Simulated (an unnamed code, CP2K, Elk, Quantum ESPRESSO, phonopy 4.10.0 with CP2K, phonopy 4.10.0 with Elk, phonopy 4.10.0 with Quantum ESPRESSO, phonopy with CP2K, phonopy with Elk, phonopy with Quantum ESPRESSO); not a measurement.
# AlIn (Fm-3m): zone-centre modes from displaced atoms

Aim: the zone-centre modes of AlIn (Fm-3m) from the forces on displaced atoms, in more than one program.

Calculated with Quantum ESPRESSO 7.5; DFT LDA, scalar-relativistic, plane waves, PseudoDojo norm-conserving pseudopotentials (first level).

This is a report of a sequence of runs, with most program output left out.

The structure was built from a prototype and need not be the compound's stable phase.

**1. The structure**

Symmetry: Fm-3m, No. 225, cubic system. Conventional cell: a = 5.182 Å, b = 5.182 Å, c = 5.182 Å, α = 90.00°, β = 90.00°, γ = 90.00°. Nearest to Al lie 6 In at 2.59 Å. Nearest to In lie 6 Al at 2.59 Å. Farther neighbours are not listed.

Structure file:

```cif
data_structure
_symmetry_space_group_name_H-M 'Fm-3m'
_symmetry_Int_Tables_number 225
_cell_length_a 5.1816
_cell_length_b 5.1816
_cell_length_c 5.1816
_cell_angle_alpha 90.000
_cell_angle_beta 90.000
_cell_angle_gamma 90.000
_cell_volume 139.12
loop_
_atom_site_label
_atom_site_type_symbol
_atom_site_symmetry_multiplicity
_atom_site_Wyckoff_symbol
_atom_site_fract_x
_atom_site_fract_y
_atom_site_fract_z
_atom_site_occupancy
Al1 Al 4 b 0.50000 0.00000 0.00000 1
In1 In 4 a 0.00000 0.00000 0.00000 1
```

**2. A probe with smearing**

A cheap run with smearing and empty bands tells whether the crystal has a gap, which sets the smearing width and the k meshes later on.

This step: DFT LDA, scalar-relativistic, plane waves, PAW; PAW set soft_1 (unnamed code).

File input.yaml:

```yaml
crystal:
  lattice:
    - [0.0, 2.59081, 2.59081]
    - [2.59081, 0.0, 2.59081]
    - [2.59081, 2.59081, 0.0]
  atoms:
    - { symbol: Al, position: [0.5, 0.5, 0.5] }
    - { symbol: In, position: [0.0, 0.0, 0.0] }
kpoints:
  mp_grid: { grid: [6, 6, 6] }
hamiltonian:
  xc: lda
  pseudopotentials: { kind: paw, paw: { folder: soft_1 }, xc_functional: pbe }
scf:
  occupations: { method: gaussian, width: 0.1 }
output:
  forces: true
  stress: true
  eigenvalues: true
```

On the command line:

```bash
> dft run input.yaml --threads 2 --pin off --max-ram 5120MiB --backend cpu --events-out ev --progress --plain --runs-dir out
```

The job ended after 0.31 s (2 threads of Intel Xeon 6975P-C (Granite Rapids), shared host; peak memory 0.32 GiB).

Worked out from the results:

- pressure: 24.64 GPa
- volume per atom: 17.39 Å³
- gap on the k-mesh: 0 eV

No gap opens on this mesh, so smearing is kept; the start stands at 25 GPa.

**3. Relaxing the cell, Quantum ESPRESSO LDA**

A level has its own equilibrium cell, which is sought here; levels that aren't relaxed below take the first one's cell. Plane waves with PseudoDojo NC potentials: the basis doesn't move with the atoms and converges with the cutoff.

This step: DFT LDA, scalar-relativistic, plane waves, PseudoDojo norm-conserving pseudopotentials (Quantum ESPRESSO 7.5).

File relax.py:

```python
import os
import numpy as np
from ase.io import read, write
from ase.calculators.espresso import Espresso, EspressoProfile
from ase.constraints import FixSymmetry
from ase.optimize import BFGS
from ase.filters import FrechetCellFilter

def calculator(label):
    return Espresso(profile=EspressoProfile(command='mpirun -n 2 pw.x -nk 2', pseudo_dir=os.path.abspath('pseudo')), directory=label,
                    pseudopotentials={'Al': 'Al.upf', 'In': 'In.upf'}, kpts=(14, 14, 14),
                    input_data=dict(ecutwfc=73.0, ecutrho=292.0, occupations='smearing', smearing='fd', degauss=0.00735, conv_thr=1e-10,
                                    mixing_beta=0.7, electron_maxstep=200, tprnfor=True, tstress=True))

atoms = read('POSCAR')
atoms.set_constraint(FixSymmetry(atoms, symprec=1e-3))
atoms.calc = calculator('relax')
opt = BFGS(FrechetCellFilter(atoms), trajectory='relax.traj')
if not opt.run(fmax=0.002, steps=80):
    raise RuntimeError('relaxation not converged')
print('cell', atoms.cell.cellpar().round(4), 'volume per atom', round(atoms.get_volume() / len(atoms), 4))
```

File POSCAR:

```
Al In
 1.0000000000000000
     0.0000000000000000    2.5908099999999998    2.5908099999999998
     2.5908099999999998    0.0000000000000000    2.5908099999999998
     2.5908099999999998    2.5908099999999998    0.0000000000000000
 Al  In 
   1   1
Direct
  0.5000000000000000  0.5000000000000000  0.5000000000000000
  0.0000000000000000  0.0000000000000000 -0.0000000000000000
```

On the command line:

```bash
> python relax.py
```

Relaxation path:

| step | energy less that of the first step (eV) | volume (Å³) |
| --- | --- | --- |
| 1 | 0.0000 | 34.78 |
| 2 | -0.2631 | 36.84 |
| 3 | -0.5862 | 42.53 |
| 4 | -0.6070 | 44.30 |
| 5 | -0.6082 | 44.81 |
| 6 | -0.6082 | 44.84 |

| conventional cell, symmetrised | before | after | change |
| --- | --- | --- | --- |
| a (Å) | 5.182 | 5.640 | +8.8 % |
| b (Å) | 5.182 | 5.640 | +8.8 % |
| c (Å) | 5.182 | 5.640 | +8.8 % |
| volume (Å³/atom) | 17.39 | 22.42 | +28.9 % |

Final coordinates:

```xyz
2
Lattice="0.0000 2.8198 2.8198 2.8198 0.0000 2.8198 2.8198 2.8198 0.0000" Properties=species:S:1:pos:R:3 pbc="T T T"
Al    2.8198    2.8198    2.8198
In    0.0000    0.0000    0.0000
```

Numbers from this step:

```yaml
volume_per_atom: 22.42 Å³
```

The cutoff is raised for this step, since the stress converges more slowly than the forces and a low one would shrink the cell.

**4. Displaced cells, Quantum ESPRESSO LDA (own cell)**

At the zone centre all cells move alike, so single atoms of the unit cell are moved, by 0.02 Å along the few directions that symmetry leaves unlike.

File forces.py:

```python
import os
import numpy as np
from ase.io import read, write
from ase.calculators.espresso import Espresso, EspressoProfile
from glob import glob

def calculator(label):
    return Espresso(profile=EspressoProfile(command='mpirun -n 2 pw.x -nk 2', pseudo_dir=os.path.abspath('pseudo')), directory=label,
                    pseudopotentials={'Al': 'Al.upf', 'In': 'In.upf'}, kpts=(14, 14, 14),
                    input_data=dict(ecutwfc=62.0, ecutrho=248.0, occupations='smearing', smearing='fd', degauss=0.00735, conv_thr=1e-10,
                                    mixing_beta=0.7, electron_maxstep=200, tprnfor=True, tstress=False))

forces = []
for name in sorted(glob('POSCAR-*')):
    atoms = read(name, format='vasp')
    atoms.calc = calculator(name.replace('POSCAR', 'disp'))
    forces.append(atoms.get_forces())
    print(name, 'energy', round(atoms.get_potential_energy(), 6), 'eV  largest force', round(float(abs(forces[-1]).max()), 5), 'eV/A', flush=True)
np.save('forces.npy', np.array(forces))
```

File POSCAR:

```
Al In
 1.0000000000000000
     0.0000000000000000    2.8198246000000009    2.8198246000000013
     2.8198246000000005    0.0000000000000000    2.8198246000000009
     2.8198246000000005    2.8198246000000005    0.0000000000000000
 Al  In 
   1   1
Direct
  0.5000000000000000  0.5000000000000001  0.4999999999999999
  0.0000000000000000 -0.0000000000000000  0.0000000000000000
```

File displace.py:

```python
import phonopy
from phonopy.interface.calculator import read_crystal_structure, write_supercells_with_displacements

cell, info = read_crystal_structure('POSCAR', interface_mode='vasp')
ph = phonopy.Phonopy(cell, supercell_matrix=[1, 1, 1], primitive_matrix='P')
ph.generate_displacements(distance=0.02)
write_supercells_with_displacements('vasp', ph.supercell, ph.supercells_with_displacements)
ph.save('phonopy_disp.yaml')
print(len(ph.supercells_with_displacements), 'displaced supercells of', len(ph.supercell), 'atoms')
```

On the command line:

```bash
> python displace.py
> python forces.py
```

The largest force component is 0.051 eV/Å.

**5. Force constants by phonopy, Quantum ESPRESSO LDA (own cell)**

Forces over shifts give the constants, symmetry fills in the rest, and the drift of the forces is removed so that the acoustic modes vanish at Γ.

File phonons.py:

```python
import numpy as np
import phonopy

ph = phonopy.load('phonopy_disp.yaml', produce_fc=False, is_nac=False)
f = np.load('forces.npy')
ph.forces = f - f.mean(axis=1, keepdims=True)
ph.produce_force_constants()
ph.symmetrize_force_constants()
ph.run_qpoints([[0, 0, 0]])
print('THz', np.round(ph.qpoints.frequencies[0], 3))
ph.set_irreps([0, 0, 0], degeneracy_tolerance=0.05)
ph.show_irreps()
```

On the command line:

```bash
> python phonons.py
```

Numbers from this step:

| Item | Value |
| --- | --- |
| highest optical zone-centre mode (no LO-TO term) | 211.0 cm⁻¹ |
| lowest optical zone-centre mode | 211.0 cm⁻¹ |

No LO-TO term; unit eigenvectors of the mass-weighted matrix. Modes at Γ, with each element's share of the kinetic energy:

| mode | frequency (cm⁻¹) | symmetry | Al % | In % |
| --- | --- | --- | --- | --- |
| 1 | 0.0 | T1u | 19 | 81 |
| 2 | 0.0 | T1u | 19 | 81 |
| 3 | 0.0 | T1u | 19 | 81 |
| 4 | 211.0 | T1u | 81 | 19 |
| 5 | 211.0 | T1u | 81 | 19 |
| 6 | 211.0 | T1u | 81 | 19 |

Displacements in mode 4 (211.0 cm⁻¹), the largest set to 1:
```
Al1  0.00  0.00  1.00
In2  0.00  0.00 -0.24
```

The lowest optical mode at Γ lies at 211 cm⁻¹.

**6. The level's own cell, CP2K LDA DZVP-MOLOPT-SR-GTH**

A level has its own equilibrium cell, which is sought here; levels that aren't relaxed below take the first one's cell. Gaussian orbitals (DZVP-MOLOPT-SR-GTH) carry the states and a plane-wave grid the density; both limit the forces.

This step: DFT LDA, Gaussian and plane waves, DZVP-MOLOPT-SR-GTH basis, GTH pseudopotentials (CP2K 2026.2).

File relax.py:

```python
import os
import numpy as np
from ase.io import read, write
from ase.units import Rydberg
from ase.calculators.cp2k import CP2K
from ase.constraints import FixSymmetry
from ase.optimize import BFGS
from ase.filters import FrechetCellFilter

INP = '''&FORCE_EVAL
 &DFT
  &XC
   &XC_FUNCTIONAL PADE
   &END
  &END
  &MGRID
   REL_CUTOFF 60
  &END
  &QS
   EPS_DEFAULT 1E-12
  &END
  &KPOINTS
   SCHEME MONKHORST-PACK 14 14 14
   GAMMA_CENTERED T
  &END
  &SCF
   EPS_SCF 2E-8
   SCF_GUESS ATOMIC
   ADDED_MOS 8
   &DIAGONALIZATION
   &END
   &MIXING
    METHOD BROYDEN_MIXING
    ALPHA 0.2
    NBUFFER 10
   &END
   &SMEAR
    METHOD FERMI_DIRAC
    ELECTRONIC_TEMPERATURE 1160
   &END
  &END
 &END
&END'''

def calculator(label):
    return CP2K(command='mpirun -n 2 cp2k.psmp -s', label=label, xc=None, basis_set='DZVP-MOLOPT-SR-GTH', basis_set_file='BASIS_MOLOPT',
                potential_file='GTH_POTENTIALS', pseudo_potential='GTH-PADE', cutoff=800 * Rydberg, max_scf=200,
                stress_tensor=True, print_level='MEDIUM', inp=INP)

atoms = read('POSCAR')
atoms.set_constraint(FixSymmetry(atoms, symprec=1e-3))
atoms.calc = calculator('relax')
opt = BFGS(FrechetCellFilter(atoms), trajectory='relax.traj')
if not opt.run(fmax=0.002, steps=80):
    raise RuntimeError('relaxation not converged')
print('cell', atoms.cell.cellpar().round(4), 'volume per atom', round(atoms.get_volume() / len(atoms), 4))
```

POSCAR is that of step 4.

On the command line:

```bash
> python relax.py
```

Relaxation path:

| step | energy less that of the first step (eV) | volume (Å³) |
| --- | --- | --- |
| 1 | 0.0000 | 44.84 |
| 2 | -0.0001 | 44.90 |
| 3 | -0.0004 | 45.19 |

| conventional cell, symmetrised | before | after | change |
| --- | --- | --- | --- |
| a (Å) | 5.640 | 5.654 | +0.3 % |
| b (Å) | 5.640 | 5.654 | +0.3 % |
| c (Å) | 5.640 | 5.654 | +0.3 % |
| volume (Å³/atom) | 22.42 | 22.59 | +0.8 % |

Final coordinates:

```xyz
2
Lattice="0.0000 2.8271 2.8271 2.8271 0.0000 2.8271 2.8271 2.8271 0.0000" Properties=species:S:1:pos:R:3 pbc="T T T"
Al    2.8271    2.8271    2.8271
In    0.0000    0.0000    0.0000
```

Numbers from this step:

| Quantity | Value |
| --- | --- |
| volume per atom | 22.59 Å³ |

Its volume is 0.8 % above that of the first level.

**7. Displaced cells, CP2K LDA DZVP-MOLOPT-SR-GTH (own cell)**

File forces.py:

```python
import os
import numpy as np
from ase.io import read, write
from ase.units import Rydberg
from ase.calculators.cp2k import CP2K
from glob import glob

INP = '''&FORCE_EVAL
 &DFT
  &XC
   &XC_FUNCTIONAL PADE
   &END
  &END
  &MGRID
   REL_CUTOFF 60
  &END
  &QS
   EPS_DEFAULT 1E-12
  &END
  &KPOINTS
   SCHEME MONKHORST-PACK 14 14 14
   GAMMA_CENTERED T
  &END
  &SCF
   EPS_SCF 2E-8
   SCF_GUESS ATOMIC
   ADDED_MOS 8
   &DIAGONALIZATION
   &END
   &MIXING
    METHOD BROYDEN_MIXING
    ALPHA 0.2
    NBUFFER 10
   &END
   &SMEAR
    METHOD FERMI_DIRAC
    ELECTRONIC_TEMPERATURE 1160
   &END
  &END
 &END
&END'''

def calculator(label):
    return CP2K(command='mpirun -n 2 cp2k.psmp -s', label=label, xc=None, basis_set='DZVP-MOLOPT-SR-GTH', basis_set_file='BASIS_MOLOPT',
                potential_file='GTH_POTENTIALS', pseudo_potential='GTH-PADE', cutoff=800 * Rydberg, max_scf=200,
                stress_tensor=False, print_level='MEDIUM', inp=INP)

forces = []
for name in sorted(glob('POSCAR-*')):
    atoms = read(name, format='vasp')
    atoms.calc = calculator(name.replace('POSCAR', 'disp'))
    forces.append(atoms.get_forces())
    print(name, 'energy', round(atoms.get_potential_energy(), 6), 'eV  largest force', round(float(abs(forces[-1]).max()), 5), 'eV/A', flush=True)
    atoms.calc.close()
np.save('forces.npy', np.array(forces))
```

File POSCAR:

```
Al In
 1.0000000000000000
     0.0000000000000000    2.8270682999999996    2.8270683000000005
     2.8270683000000001    0.0000000000000000    2.8270682999999996
     2.8270683000000001    2.8270682999999992    0.0000000000000000
 Al  In 
   1   1
Direct
  0.5000000000000001  0.4999999999999999  0.5000000000000001
  0.0000000000000000  0.0000000000000000  0.0000000000000000
```

displace.py is that of step 4.

On the command line:

```bash
> python displace.py
> python forces.py
```

Worked out from the results:

| Property | Result |
| --- | --- |
| net force left over, by displaced cell | 0, 1.00e-5 eV/Å |

The largest force component is 0.050 eV/Å.

**8. From forces to phonons, CP2K LDA DZVP-MOLOPT-SR-GTH (own cell)**

phonons.py is that of step 5.

On the command line:

```bash
> python phonons.py
```

Worked out from the results:

| Quantity | Value |
| --- | --- |
| highest optical zone-centre mode (no LO-TO term) | 210.6 cm⁻¹ |
| lowest optical zone-centre mode | 210.6 cm⁻¹ |

No LO-TO term; unit eigenvectors of the mass-weighted matrix. Modes at Γ, with each element's share of the kinetic energy:

| mode | frequency (cm⁻¹) | symmetry | Al % | In % |
| --- | --- | --- | --- | --- |
| 1 | 0.0 | T1u | 19 | 81 |
| 2 | 0.0 | T1u | 19 | 81 |
| 3 | 0.0 | T1u | 19 | 81 |
| 4 | 210.6 | T1u | 81 | 19 |
| 5 | 210.6 | T1u | 81 | 19 |
| 6 | 210.6 | T1u | 81 | 19 |

The highest optical mode goes from 211.0 cm⁻¹ in the first level to 210.6 cm⁻¹, in a cell 0.8 % larger.

**9. Side by side: Quantum ESPRESSO LDA PseudoDojo 62 (own cell) and CP2K LDA DZVP-MOLOPT-SR-GTH 800 (own cell)**

Modes are matched by rank at each shared wavevector, so modes of unlike symmetry can be paired where their order differs.

Numbers from this step:

- root-mean-square difference: 0.39 cm⁻¹
- largest difference: 0.39 cm⁻¹

Mode numbers are those of the first run; the acoustic modes at Γ are left out. Frequencies side by side, by row:

| q (reciprocal lattice) | mode | Quantum ESPRESSO LDA PseudoDojo 62 (own cell) (cm⁻¹) | CP2K LDA DZVP-MOLOPT-SR-GTH 800 (own cell) (cm⁻¹) |
| --- | --- | --- | --- |
| 0 0 0 | 4 | 211 | 210.6 |
| 0 0 0 | 5 | 211 | 210.6 |
| 0 0 0 | 6 | 211 | 210.6 |

The largest difference on the solved modes is 0.39 cm⁻¹, 0.18 % of the first level's highest frequency.

**10. Displaced cells, Elk LDA**

An all-electron basis needs no pseudopotential; its forces carry a basis error. Each shift is made both ways, which removes forces left at rest.

This step: DFT LDA, all-electron LAPW, scalar-relativistic valence (Elk 11.2.3 (patched)).

File forces.py:

```python
import os
import numpy as np
from ase.io import read, write
from ase.calculators.elk import ELK, ElkProfile
from glob import glob

def calculator(label):
    return ELK(profile=ElkProfile(command='elk', sppath=os.path.abspath('species') + '/'), directory=label, tasks=[0], xctype=3, ngridk=np.array((14, 14, 14)),
               rgkmax=8.0, gmaxvr=14.0, lmaxo=8, lmaxapw=10, stype=3, swidth=0.00367, epspot=1e-8, epsengy=1e-6, maxscl=200, mixtype=3, nempty=6)

forces = []
for name in sorted(glob('POSCAR-*')):
    atoms = read(name, format='vasp')
    atoms.calc = calculator(name.replace('POSCAR', 'disp'))
    forces.append(atoms.get_forces())
    print(name, 'energy', round(atoms.get_potential_energy(), 6), 'eV  largest force', round(float(abs(forces[-1]).max()), 5), 'eV/A', flush=True)
np.save('forces.npy', np.array(forces))
```

File POSCAR:

```
Al In
 1.0000000000000000
     0.0000000000000000    2.8198246000000009    2.8198246000000013
     2.8198246000000005    0.0000000000000000    2.8198246000000009
     2.8198246000000005    2.8198246000000005    0.0000000000000000
 Al  In 
   1   1
Direct
  0.5000000000000000  0.5000000000000001  0.4999999999999999
  0.0000000000000000 -0.0000000000000000  0.0000000000000000
```

displace.py, as its differences from that of step 7:

```diff
@@ -5,3 +5,3 @@
 ph = phonopy.Phonopy(cell, supercell_matrix=[1, 1, 1], primitive_matrix='P')
-ph.generate_displacements(distance=0.02)
+ph.generate_displacements(distance=0.03, is_plusminus=True)
 write_supercells_with_displacements('vasp', ph.supercell, ph.supercells_with_displacements)
```

On the command line:

```bash
> python displace.py
> OMP_NUM_THREADS=2 python forces.py
```

Numbers from this step:

```
net force left over, by displaced cell : 0, 0, 0, 0 eV/Å
```

The largest force component is 0.079 eV/Å.

**11. From forces to phonons, Elk LDA**

phonons.py is that of step 8.

On the command line:

```bash
> python phonons.py
```

Numbers from this step:

```
highest optical zone-centre mode (no LO-TO term) : 215.1 cm⁻¹
lowest optical zone-centre mode                  : 215.1 cm⁻¹
```

No LO-TO term; unit eigenvectors of the mass-weighted matrix. The modes at Γ (shares of kinetic energy by element, %):

| mode | frequency (cm⁻¹) | symmetry | Al % | In % |
| --- | --- | --- | --- | --- |
| 1 | 0.0 | T1u | 19 | 81 |
| 2 | 0.0 | T1u | 19 | 81 |
| 3 | 0.0 | T1u | 19 | 81 |
| 4 | 215.1 | T1u | 81 | 19 |
| 5 | 215.1 | T1u | 81 | 19 |
| 6 | 215.1 | T1u | 81 | 19 |

The highest optical mode goes from 211 cm⁻¹ in the first level to 215 cm⁻¹ in the same cell.

**12. Side by side: Quantum ESPRESSO LDA PseudoDojo 62 (own cell) and Elk LDA**

Numbers from this step:

- root-mean-square difference: 4.14 cm⁻¹
- largest difference: 4.14 cm⁻¹

Optical modes, paired by symmetry label. Frequencies side by side, by row:

| q (reciprocal lattice) | mode | Quantum ESPRESSO LDA PseudoDojo 62 (own cell) (cm⁻¹) | Elk LDA (cm⁻¹) |
| --- | --- | --- | --- |
| 0 0 0 | 4 | 211 | 215.1 |
| 0 0 0 | 5 | 211 | 215.1 |
| 0 0 0 | 6 | 211 | 215.1 |

The largest difference on the solved modes is 4.1 cm⁻¹, 2.0 % of the first level's highest frequency, on a mode that goes from 211 to 215 cm⁻¹.

**13. The ladder**

Results are set side by side.

Optical modes at the zone centre, no LO-TO term. Levels:

| level | volume (Å³/atom) | highest (cm⁻¹) | median (cm⁻¹) | lowest optical (cm⁻¹) | imaginary modes |
| --- | --- | --- | --- | --- | --- |
| Quantum ESPRESSO LDA PseudoDojo 62 (own cell) | 22.42 | 211 | 211 | 211 | 0 |
| CP2K LDA DZVP-MOLOPT-SR-GTH 800 (own cell) | 22.59 | 210.6 | 210.6 | 210.6 | 0 |
| Elk LDA | 22.42 | 215.1 | 215.1 | 215.1 | 0 |

The highest mode spans 210.6 to 215.1 cm⁻¹ over the rows.

**14. Results**

- space group after relaxation: Fm-3m
- highest and lowest optical mode, Quantum ESPRESSO LDA PseudoDojo 62 (own cell): 211 and 211 cm⁻¹
- highest and lowest optical mode, CP2K LDA DZVP-MOLOPT-SR-GTH 800 (own cell): 211 and 211 cm⁻¹
- highest and lowest optical mode, Elk LDA: 215 and 215 cm⁻¹
- highest optical zone-centre mode (no LO-TO term) (first level): 211.0 cm⁻¹

With Quantum ESPRESSO LDA the optical modes of AlIn at the zone centre lie at 211 cm⁻¹, so it is stable at Γ. In the first level's cell, Elk LDA misses Quantum ESPRESSO LDA PseudoDojo 62 by 2.0 % of its highest frequency (root mean square). Each in its own relaxed cell, CP2K LDA DZVP-MOLOPT-SR-GTH 800 misses Quantum ESPRESSO LDA PseudoDojo 62 by 0.18 % of its highest frequency (root mean square). CP2K LDA DZVP-MOLOPT-SR-GTH 800 (own cell) and Elk LDA stand 2.1 % apart by the same measure. Elk is the one all-electron program here; Quantum ESPRESSO LDA PseudoDojo 62 (own cell) comes nearest to it, within 2.0 %. Where modes are paired by rank, a crossing of modes can hide larger changes than these shares show. No row of the table has an imaginary mode at the zone centre; other wavevectors were not solved. These are harmonic frequencies at zero temperature: anharmonic shifts and linewidths and thermal expansion are left out. In a metal the frequencies hang on the k mesh and the smearing, most of all near Kohn anomalies. The unnamed code's run uses PAW files made for PBE under another functional. The structure is a hypothetical one, built on a prototype. The electrons are smeared by 0.0999611 and 0.1 eV in the forces, which acts like an electron temperature; in a metal or semimetal, modes can move by several per cent with it and with the k mesh.

[Host names and launcher messages were left out of these logs when they were recorded.]

[Logs are printed without paths, hosts, clocks, repeated set-up lines and the standing remarks that a program may print on its own settings, such as how far it seeks lower states.]

[Hosts, paths, dates, database ids (printed as entryN), source tags and the programs' standing remarks are cut or masked in the printed files.]
